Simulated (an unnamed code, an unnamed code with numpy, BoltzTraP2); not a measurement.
**Strain and the band edges of SnGeTe2 (invented, started as alpha-NaFeO2)**

Aim: how do the band edges of SnGeTe2 (invented, started as alpha-NaFeO2) move and split under small strains? The cell was relaxed beforehand at this level; its volume lies 0.2 % under that of the starting entry.

Calculated with the unnamed code; DFT PBEsol, scalar-relativistic, plane waves, PAW.

Most raw output is cut from this account.

**1. Set-up**

Symmetry: R-3m, No. 166, trigonal system. Conventional cell: a = 4.304 Å, b = 4.304 Å, c = 21.181 Å, α = 90.00°, β = 90.00°, γ = 120.00°. Ge has 6 Te at 2.97 Å nearest. Nearest to Sn lie 6 Te at 3.13 Å. Nearest to Te lie 3 Ge at 2.97 Å and 3 Sn at 3.13 Å. Farther neighbours and most contacts between anions are not listed.

**2. Tight relaxation**

The runs that follow take small differences, which need a base closer to rest than an ordinary relaxation gives.

Input file input.yaml:

```yaml
crystal:
  lattice:
    - [2.1519606534, 1.2424348954, 7.0604683114]
    - [-2.1519606534, 1.2424348954, 7.0604683114]
    - [0.0, -2.4848702921, 7.0604682232]
  atoms:
    - { symbol: Ge, position: [1.0, 0.0, 0.0] }
    - { symbol: Sn, position: [0.5, 0.5, 0.5] }
    - { symbol: Te, position: [0.2561771708, 0.2561771708, 0.2561771708] }
    - { symbol: Te, position: [0.7438228292, 0.7438228292, 0.7438228292] }
kpoints:
  mp_grid: { grid: [9, 9, 9] }
hamiltonian:
  xc: pbesol
scf:
  occupations: { method: gaussian, width: 0.01 }
output:
  forces: true
  stress: true
  eigenvalues: true
relax:
  adjacent_minimum: "off"
  f_tol: 0.001
  max_steps: 60
  cell: { stress_tol: 0.01 }
```

Started as:

```
$ dft run input.yaml --threads 2 --pin off --max-ram 5120MiB --backend cpu --events-out ev --progress --plain --runs-dir out
```

Elapsed: 26 s, on 2 threads of Arm Neoverse V1, shared host; peak memory 0.59 GiB.

Little changed from the start: no atom moved by 0.005 Å and no cell edge by 0.1 %.

Numbers from this step:

```
free energy                         : -24007.0135 eV
pressure                            : 0.001722 GPa
energy per atom                     : -6001.7534 eV
volume per atom                     : 28.32 Å³
VBM k                               : 0, 0, 0
CBM k                               : 0, 0, 0
gap on the ground-state mesh        : 0.1320 eV
direct gap on the ground-state mesh : 0.1320 eV
```

**3. Curvature at the band edges**

Central differences along 13 directions give the curvature at each extremum. Two step lengths are used, which the caption names.

input.yaml, the sections that differ from step 2:

```yaml
scf:
  occupations: { method: gaussian, width: 0.01 }
  n_extra_bands: 10
output:
  eigenvalues: true
  eigenstates:
    kpoints:
      - [0.0, -0.5, -0.5]
      - [0.002739961, -0.502739961, -0.5]
      - [0.001581917, -0.498418083, -0.503163835]
      - [0.008989667, -0.491010333, -0.491010333]
      - [0.00305603, -0.500818861, -0.502237169]
      - [0.000818861, -0.50305603, -0.497762831]
      - [0.0082941, -0.49558079, -0.493643345]
      - [-0.00441921, -0.5082941, -0.506356655]
      [... 257 more points cut here ...]
checkpoint:
  read: start.run
  write: ck
  compress: false
  write_wavefunctions: false
  write_every: 100000
# crystal, kpoints, hamiltonian: as in step 2
# relax: removed
```

Wall time 38 s (2 threads); peak memory 0.77 GiB; 75 s of CPU time.

This step gave:

```yaml
gap: 0.0965 eV
least_direct_gap_at_the_extrema: 0.132 eV
```

Principal masses from central differences at 0.008 and 0.03 1/Å; none where several bands meet, where no mass tensor could be fitted or where the gap at the point is too small for a parabola. Band extrema:

| band | point | k1 | k2 | k3 | valleys in the zone | degeneracy | E - E_VBM (eV) | direct gap there (eV) | m1 (m_e) | m2 (m_e) | m3 (m_e) | DOS mass of one valley (m_e) | conductivity mass (m_e) | non-parabolicity (1/eV) |
| --- | --- | --- | --- | --- | --- | --- | --- | --- | --- | --- | --- | --- | --- | --- |
| conduction | F | 0 | -0.5 | -0.5 | 3 | 1 | 0.0965 | 0.1489 | 0.0359 | 0.147 | 0.198 | 0.101 | 0.0755 | 15 |
| conduction | Γ | 0 | 0 | 0 | 1 | 1 | 0.132 | 0.132 | 0.0844 | 0.101 | 0.102 | 0.0954 | 0.0951 | 15 |
| conduction | (0.03,-0.47,-0.47) | 0.0255 | -0.4653 | -0.4653 | 6 | 1 | 0.1175 | 0.2629 | 0.055 | 0.33 | 0.631 | 0.225 | 0.132 | - |
| valence | Γ | 0 | 0 | 0 | 1 | 1 | 0 | 0.132 | 0.0171 | 0.0171 | 0.0905 | 0.0298 | 0.0234 | 4.3 |
| valence | F | 0 | -0.5 | -0.5 | 3 | 1 | -0.0525 | 0.1489 | 0.0149 | 0.0202 | 0.0908 | 0.0301 | 0.0235 | 4.3 |

The refined gap is 0.097 eV, 35 meV under the value on the ground-state mesh, which misses an extremum. Spin–orbit coupling is left out, and with these heavy atoms it can move the edges and change the masses.

**4. Strained cell: uniform, +0.5 %**

Uniform scaling of the cell gives the volume potentials and the stiffness against it.

The cell differs from the one that the last finished run ended in (a 7.485 → 7.522 Å, b 7.485 → 7.522 Å, c 7.485 → 7.522 Å).

Input file input.yaml:

```yaml
crystal:
  lattice:
    - [2.1627204566, 1.2486470699, 7.095770653]
    - [-2.1627204566, 1.2486470699, 7.095770653]
    - [0.0, -2.4972946436, 7.0957705643]
  atoms:
    - { symbol: Ge, position: [1.0, 0.0, 0.0] }
    - { symbol: Sn, position: [0.5, 0.5, 0.5] }
    - { symbol: Te, position: [0.2561771708, 0.2561771708, 0.2561771708] }
    - { symbol: Te, position: [0.7438228292, 0.7438228292, 0.7438228292] }
kpoints:
  mp_grid: { grid: [9, 9, 9] }
hamiltonian:
  xc: pbesol
scf:
  occupations: { method: gaussian, width: 0.01 }
  n_extra_bands: 7
output:
  forces: true
  stress: true
  eigenvalues: true
  eigenstates:
    kpoints:
      - [0.0, 0.5, 0.5]
      - [0.5, 0.0, 0.5]
      - [0.5, 0.5, 0.0]
      - [0.0, 0.0, 0.0]
      - [-0.025454949, 0.465303563, 0.465303563]
      - [0.465303563, -0.025454949, 0.465303563]
      - [0.465303563, 0.465303563, -0.025454949]
      - [0.0, 0.0, 0.0]
  write_potential: true
  volumetric_format: npy
relax:
  adjacent_minimum: "off"
  f_tol: 0.002
  max_steps: 30
```

The job ended after 28 s (2 threads; peak memory 0.59 GiB; 56 s of CPU time).

No atom moved by 0.005 Å in the relaxation.

From the run's Fermi level; bands 1 to 30 are filled. Levels at the listed points:

| k1 | k2 | k3 | band 28 (eV) | band 29 (eV) | band 30 (eV) | band 31 (eV) | band 32 (eV) | band 33 (eV) |
| --- | --- | --- | --- | --- | --- | --- | --- | --- |
| 0 | 0.5 | 0.5 | -1.685 | -1.665 | -0.1324 | 0.0492 | 0.1926 | 0.2369 |
| 0.5 | 0 | 0.5 | -1.685 | -1.665 | -0.1324 | 0.0492 | 0.1926 | 0.2369 |
| 0.5 | 0.5 | 0 | -1.685 | -1.665 | -0.1324 | 0.0492 | 0.1926 | 0.2369 |
| 0 | 0 | 0 | -1.694 | -1.694 | -0.0827 | 0.0827 | 0.255 | 0.255 |
| -0.0255 | 0.4653 | 0.4653 | -1.7 | -1.681 | -0.2144 | 0.0706 | 0.2602 | 0.2782 |
| 0.4653 | -0.0255 | 0.4653 | -1.7 | -1.681 | -0.2144 | 0.0706 | 0.2602 | 0.2782 |
| 0.4653 | 0.4653 | -0.0255 | -1.7 | -1.681 | -0.2144 | 0.0706 | 0.2602 | 0.2782 |
| 0 | 0 | 0 | -1.694 | -1.694 | -0.0827 | 0.0827 | 0.255 | 0.255 |

The pressure is -0.75 GPa.

**5. Strained cell: uniform, -0.5 %**

The opposite sign, so that central differences cancel the even orders.

The cell differs from the one that the last finished run ended in (a 7.522 → 7.448 Å, b 7.522 → 7.448 Å, c 7.522 → 7.448 Å).

Changes to input.yaml since step 4:

```diff
@@ -2,5 +2,5 @@
   lattice:
-    - [2.1627204566, 1.2486470699, 7.095770653]
-    - [-2.1627204566, 1.2486470699, 7.095770653]
-    - [0.0, -2.4972946436, 7.0957705643]
+    - [2.1412008501, 1.2362227209, 7.0251659698]
+    - [-2.1412008501, 1.2362227209, 7.0251659698]
+    - [0.0, -2.4724459407, 7.0251658821]
   atoms:
```

It took 25 s on 2 threads; peak memory 0.58 GiB; 49 s of CPU time.

No atom moved by 0.005 Å in the relaxation.

From the run's Fermi level; bands 1 to 30 are filled. Levels at the listed points:

| k1 | k2 | k3 | band 28 (eV) | band 29 (eV) | band 30 (eV) | band 31 (eV) | band 32 (eV) | band 33 (eV) |
| --- | --- | --- | --- | --- | --- | --- | --- | --- |
| 0 | 0.5 | 0.5 | -1.783 | -1.761 | -0.1041 | 0.0103 | 0.1176 | 0.16 |
| 0.5 | 0 | 0.5 | -1.783 | -1.761 | -0.1041 | 0.0103 | 0.1176 | 0.16 |
| 0.5 | 0.5 | 0 | -1.783 | -1.761 | -0.1041 | 0.0103 | 0.1176 | 0.16 |
| 0 | 0 | 0 | -1.793 | -1.793 | -0.0485 | 0.0485 | 0.1794 | 0.1794 |
| -0.0255 | 0.4653 | 0.4653 | -1.798 | -1.778 | -0.2107 | 0.0314 | 0.1843 | 0.229 |
| 0.4653 | -0.0255 | 0.4653 | -1.798 | -1.778 | -0.2107 | 0.0314 | 0.1843 | 0.229 |
| 0.4653 | 0.4653 | -0.0255 | -1.798 | -1.778 | -0.2107 | 0.0314 | 0.1843 | 0.229 |
| 0 | 0 | 0 | -1.793 | -1.793 | -0.0485 | 0.0485 | 0.1794 | 0.1794 |

The pressure is 0.80 GPa.

**6. Strained cell: along x, +0.5 %**

A stretch along x gives the potentials and stresses for that axis.

The cell differs from the one that the last finished run ended in (a 7.448 → 7.488 Å, b 7.448 → 7.488 Å, c 7.448 → 7.485 Å).

Changes to input.yaml since step 5:

```diff
@@ -2,5 +2,5 @@
   lattice:
-    - [2.1412008501, 1.2362227209, 7.0251659698]
-    - [-2.1412008501, 1.2362227209, 7.0251659698]
-    - [0.0, -2.4724459407, 7.0251658821]
+    - [2.1627204566, 1.2424348954, 7.0604683114]
+    - [-2.1627204566, 1.2424348954, 7.0604683114]
+    - [0.0, -2.4848702921, 7.0604682232]
   atoms:
```

Wall time 63 s (2 threads); peak memory 0.86 GiB; 2.1 min of CPU time.

No atom moved by 0.005 Å in the relaxation.

From the run's Fermi level; bands 1 to 30 are filled. Levels at the listed points:

| k1 | k2 | k3 | band 28 (eV) | band 29 (eV) | band 30 (eV) | band 31 (eV) | band 32 (eV) | band 33 (eV) |
| --- | --- | --- | --- | --- | --- | --- | --- | --- |
| 0 | 0.5 | 0.5 | -1.691 | -1.673 | -0.0925 | 0.0676 | 0.1956 | 0.2376 |
| 0.5 | 0 | 0.5 | -1.691 | -1.673 | -0.0925 | 0.0676 | 0.1956 | 0.2376 |
| 0.5 | 0.5 | 0 | -1.702 | -1.702 | -0.1201 | 0.0459 | 0.1771 | 0.2016 |
| 0 | 0 | 0 | -1.732 | -1.71 | -0.069 | 0.069 | 0.2208 | 0.2514 |
| -0.0255 | 0.4653 | 0.4653 | -1.707 | -1.689 | -0.1826 | 0.089 | 0.2608 | 0.2901 |
| 0.4653 | -0.0255 | 0.4653 | -1.707 | -1.689 | -0.1826 | 0.089 | 0.2608 | 0.2901 |
| 0.4653 | 0.4653 | -0.0255 | -1.718 | -1.717 | -0.2097 | 0.0721 | 0.2253 | 0.266 |
| 0 | 0 | 0 | -1.732 | -1.71 | -0.069 | 0.069 | 0.2208 | 0.2514 |

**7. Strained cell: along x, -0.5 %**

The cell differs from the one that the last finished run ended in (γ 33.6 → 33.3°; other edges change by under 0.2 %).

Changes to input.yaml since step 6:

```diff
@@ -2,4 +2,4 @@
   lattice:
-    - [2.1627204566, 1.2424348954, 7.0604683114]
-    - [-2.1627204566, 1.2424348954, 7.0604683114]
+    - [2.1412008501, 1.2424348954, 7.0604683114]
+    - [-2.1412008501, 1.2424348954, 7.0604683114]
     - [0.0, -2.4848702921, 7.0604682232]
```

The job ended after 58 s (2 threads; peak memory 0.85 GiB).

No atom moved by 0.005 Å in the relaxation.

From the run's Fermi level; bands 1 to 30 are filled. Levels at the listed points:

| k1 | k2 | k3 | band 28 (eV) | band 29 (eV) | band 30 (eV) | band 31 (eV) | band 32 (eV) | band 33 (eV) |
| --- | --- | --- | --- | --- | --- | --- | --- | --- |
| 0 | 0.5 | 0.5 | -1.773 | -1.748 | -0.141 | -0.0041 | 0.1183 | 0.1646 |
| 0.5 | 0 | 0.5 | -1.773 | -1.748 | -0.141 | -0.0041 | 0.1183 | 0.1646 |
| 0.5 | 0.5 | 0 | -1.762 | -1.719 | -0.1117 | 0.0059 | 0.15 | 0.2011 |
| 0 | 0 | 0 | -1.773 | -1.75 | -0.0577 | 0.0577 | 0.1966 | 0.2194 |
| -0.0255 | 0.4653 | 0.4653 | -1.788 | -1.765 | -0.2371 | 0.0168 | 0.188 | 0.2196 |
| 0.4653 | -0.0255 | 0.4653 | -1.788 | -1.765 | -0.2371 | 0.0168 | 0.188 | 0.2196 |
| 0.4653 | 0.4653 | -0.0255 | -1.778 | -1.736 | -0.2093 | 0.0281 | 0.2248 | 0.2507 |
| 0 | 0 | 0 | -1.773 | -1.75 | -0.0577 | 0.0577 | 0.1966 | 0.2194 |

**8. Strained cell: along z, +0.5 %**

A stretch along z gives the potentials and stresses for that axis.

The cell differs from the one that the last finished run ended in (a 7.482 → 7.518 Å, b 7.482 → 7.518 Å, c 7.485 → 7.518 Å).

Changes to input.yaml since step 7:

```diff
@@ -2,5 +2,5 @@
   lattice:
-    - [2.1412008501, 1.2424348954, 7.0604683114]
-    - [-2.1412008501, 1.2424348954, 7.0604683114]
-    - [0.0, -2.4848702921, 7.0604682232]
+    - [2.1519606534, 1.2424348954, 7.095770653]
+    - [-2.1519606534, 1.2424348954, 7.095770653]
+    - [0.0, -2.4848702921, 7.0957705643]
   atoms:
```

Run time: 26 s. Hardware: 2 threads; peak memory 0.58 GiB.

From the run's Fermi level; bands 1 to 30 are filled. Levels at the listed points:

| k1 | k2 | k3 | band 28 (eV) | band 29 (eV) | band 30 (eV) | band 31 (eV) | band 32 (eV) | band 33 (eV) |
| --- | --- | --- | --- | --- | --- | --- | --- | --- |
| 0 | 0.5 | 0.5 | -1.76 | -1.721 | -0.1622 | -0.0138 | 0.134 | 0.1883 |
| 0.5 | 0 | 0.5 | -1.76 | -1.721 | -0.1622 | -0.0138 | 0.134 | 0.1883 |
| 0.5 | 0.5 | 0 | -1.76 | -1.721 | -0.1622 | -0.0138 | 0.134 | 0.1883 |
| 0 | 0 | 0 | -1.735 | -1.735 | -0.0724 | 0.0724 | 0.2262 | 0.2262 |
| -0.0255 | 0.4653 | 0.4653 | -1.775 | -1.737 | -0.2501 | 0.0068 | 0.2116 | 0.2265 |
| 0.4653 | -0.0255 | 0.4653 | -1.775 | -1.737 | -0.2501 | 0.0068 | 0.2116 | 0.2265 |
| 0.4653 | 0.4653 | -0.0255 | -1.775 | -1.737 | -0.2501 | 0.0068 | 0.2116 | 0.2265 |
| 0 | 0 | 0 | -1.735 | -1.735 | -0.0724 | 0.0724 | 0.2262 | 0.2262 |

**9. Strained cell: along z, -0.5 %**

The same strain reversed: the difference of the two runs gives the linear term.

The cell differs from the one that the last finished run ended in (a 7.518 → 7.452 Å, b 7.518 → 7.452 Å, c 7.518 → 7.452 Å, α 33.3 → 33.6°, β 33.3 → 33.6°, γ 33.3 → 33.6°).

Changes to input.yaml since step 8:

```diff
@@ -2,5 +2,5 @@
   lattice:
-    - [2.1519606534, 1.2424348954, 7.095770653]
-    - [-2.1519606534, 1.2424348954, 7.095770653]
-    - [0.0, -2.4848702921, 7.0957705643]
+    - [2.1519606534, 1.2424348954, 7.0251659698]
+    - [-2.1519606534, 1.2424348954, 7.0251659698]
+    - [0.0, -2.4848702921, 7.0251658821]
   atoms:
```

Elapsed: 27 s, on 2 threads; peak memory 0.58 GiB.

From the run's Fermi level; bands 1 to 30 are filled. Levels at the listed points:

| k1 | k2 | k3 | band 28 (eV) | band 29 (eV) | band 30 (eV) | band 31 (eV) | band 32 (eV) | band 33 (eV) |
| --- | --- | --- | --- | --- | --- | --- | --- | --- |
| 0 | 0.5 | 0.5 | -1.706 | -1.704 | -0.0734 | 0.0707 | 0.1822 | 0.2106 |
| 0.5 | 0 | 0.5 | -1.706 | -1.704 | -0.0734 | 0.0707 | 0.1822 | 0.2106 |
| 0.5 | 0.5 | 0 | -1.706 | -1.704 | -0.0734 | 0.0707 | 0.1822 | 0.2106 |
| 0 | 0 | 0 | -1.751 | -1.751 | -0.0593 | 0.0593 | 0.2098 | 0.2098 |
| -0.0255 | 0.4653 | 0.4653 | -1.722 | -1.72 | -0.1724 | 0.0948 | 0.2348 | 0.2828 |
| 0.4653 | -0.0255 | 0.4653 | -1.722 | -1.72 | -0.1724 | 0.0948 | 0.2348 | 0.2828 |
| 0.4653 | 0.4653 | -0.0255 | -1.722 | -1.72 | -0.1724 | 0.0948 | 0.2348 | 0.2828 |
| 0 | 0 | 0 | -1.751 | -1.751 | -0.0593 | 0.0593 | 0.2098 | 0.2098 |

**10. Deformation potentials**

Levels of different cells share no zero. Differences between bands need none; single edges are taken against a deep semicore band.

This step: DFT PBEsol, scalar-relativistic, plane waves, PAW (unnamed code with numpy post-processing).

Numbers from this step:

```yaml
modulus_for_uniform_scaling_voigt: 51.7 GPa
conduction_volume_potential: -2.378 eV, from the deepest semicore band
valence_volume_potential: -4.812 eV, from the deepest semicore band
longitudinal_constants: 99.3, 99.3, 81.9 GPa, along x, y and z of the run's Cartesian frame, ions relaxed
effective_acoustic_potentials: 4.77, 5.31 eV, electrons and holes, as the scattering model takes them: the volume part, with a shear part where a uniaxial potential or b and d were obtained; below cubic symmetry the r.m.s. over the strain directions that were run, each counted once
bulk_modulus: 51.7 GPa
volume_deformation_potential_of_the_gap: 2.434 eV, dE_gap/dlnV
pressure_coefficient_of_the_gap: -49.2 meV/GPa
```

Central differences at +-0.005; hydro per unit volume strain; mean over a degenerate set; potential at the nuclei: smooth potential under a Gaussian of 0.2 Å, mean over atoms; neither reference gives absolute potentials. Deformation, by row:

| strain | band | point | kx (Å⁻¹) | ky (Å⁻¹) | kz (Å⁻¹) | dE/d(strain), from the electrostatic potential at the nuclei (eV) | the same from the deepest semicore band (eV) | lowest branch less the mean (eV) | highest branch less the mean (eV) |
| --- | --- | --- | --- | --- | --- | --- | --- | --- | --- |
| hydro | conduction | F | 0.73 | 0.421 | -0.297 | - | -2.378 | - | - |
| hydro | conduction | Γ | 0 | 0 | 0 | - | -2.533 | - | - |
| hydro | conduction | (0.03,-0.47,-0.47) | -0.716 | -0.414 | 0.269 | - | -2.366 | - | - |
| hydro | valence | Γ | 0 | 0 | 0 | - | -4.812 | - | - |
| xx | conduction | F | 0.73 | 0.421 | -0.297 | - | 0.799 | - | - |
| xx | conduction | F | 0 | -0.843 | -0.297 | - | -2.369 | - | - |
| xx | conduction | Γ | 0 | 0 | 0 | - | -5.241 | - | - |
| xx | conduction | (0.03,-0.47,-0.47) | -0.716 | -0.414 | 0.269 | - | 0.85 | - | - |
| xx | conduction | (0.03,-0.47,-0.47) | 0 | 0.827 | 0.269 | - | -1.97 | - | - |
| xx | valence | Γ | 0 | 0 | 0 | - | -7.496 | - | - |
| zz | conduction | F | 0.73 | 0.421 | -0.297 | - | -6.571 | - | - |
| zz | conduction | Γ | 0 | 0 | 0 | - | 3.185 | - | - |
| zz | conduction | (0.03,-0.47,-0.47) | -0.716 | -0.414 | 0.269 | - | -6.931 | - | - |
| zz | valence | Γ | 0 | 0 | 0 | - | 0.559 | - | - |

One per cent more volume, by uniform scaling, moves the gap of 0.10 eV by +24 meV.

**11. What came out**

```json
{"modulus for uniform scaling (Voigt)": "51.7 GPa", "conduction volume potential": "-2.378 eV, from the deepest semicore band", "valence volume potential": "-4.812 eV, from the deepest semicore band", "longitudinal constants": "99.3, 99.3, 81.9 GPa, along x, y and z of the run's Cartesian frame, ions relaxed", "effective acoustic potentials": "4.77, 5.31 eV, electrons and holes, as the scattering model takes them: the volume part, with a shear part where a uniaxial potential or b and d were obtained; below cubic symmetry the r.m.s. over the strain directions that were run, each counted once", "bulk modulus": "51.7 GPa", "volume deformation potential of the gap": "2.434 eV, dE_gap/dlnV", "pressure coefficient of the gap": "-49.2 meV/GPa"}
```

In words: The gap changes by 2.43 eV per unit of uniform volume strain, and by -49 meV per GPa of hydrostatic pressure. Uniform shrinking of the cell narrows the gap. Differences between bands need no reference. Shifts of a single edge depend on the reference, and the one used here is not absolute. Spin–orbit coupling is left out, which can shift and split bands of the heavier elements. The structure was built on a prototype and is not known to exist; its stability against other structures was not tested. Principal masses come from a fit over all directions and scatter against single directions by up to about 15 % where the bands are not parabolic. Below cubic symmetry pressure strains the axes unequally, so the pressure coefficient is built from the potentials along the axes and differs from −a/B.

[Launcher and loader lines and one remark on files are left out of these logs.]

[Logs are printed without paths, hosts, clocks, repeated set-up lines and the standing remarks that a program may print on its own settings, such as how far it seeks lower states.]

[Hosts, paths, dates, database ids (printed as entryN), source tags and the programs' standing remarks are cut or masked in the printed files.]
